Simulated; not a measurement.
Records of electronic-structure calculations.

## W(110) + 1 layer Ta(110) / 4.0 Å vacuum / W(110): current against voltage

The cell holds 23 atoms: 22 W and 1 Ta. Cell: a = 2.741 Å, b = 2.741 Å, c = 65.147 Å, α = 90.0°, β = 90.0°, γ = 109.5°. It derives from W and Ta. Regions: left lead, 12 atoms (11 W and 1 Ta); right lead, 11 atoms (11 W). Vacuum lies along c.

```yaml
method: plane-wave DFT, PBE, PAW files; density and current solved under bias between two reservoirs (Landauer), atoms on ideal sites (and 1 further level or step)
program: unnamed code
settings_of_one_run: cutoff 420 eV, 7×7×1 k-mesh, Fermi-Dirac occupations, smearing width 0.1 eV, lead face W(110), overlayer Ta(110), overlayer layers 1, gap 4 A, plane to plane
cost: 2 runs, 28 min in all on 4 threads of Arm Neoverse V1, shared host (the runs of this entry)
notes: The program’s warnings: xc potential rough in thin density. Spin-orbit coupling is left out, which matters for Ta and W.
conductance_at_0_v: 1.2e14 S/m²
current_density_at_minus_1_v: -9.50e13 A/m²
current_density_at_minus_0p5_v: -4.85e13 A/m²
current_density_at_0p5_v: 4.47e13 A/m²
current_density_at_1_v: 8.02e13 A/m²
voltage_drop_at_1_v: 0.887 V
```

The junction passes 8.0e13 A/m² at 1 V and has a conductance of 1.2e14 S/m² at 0 V. With 0.11 G0 per surface cell the junction lies between tunnelling and contact.

[Logs are printed without paths, hosts, clocks, repeated set-up lines and the standing remarks that a program may print on its own settings, such as how far it seeks lower states.]

[Hosts, paths, dates, database ids (printed as entryN), source tags and the programs' standing remarks are cut or masked in the printed files.]
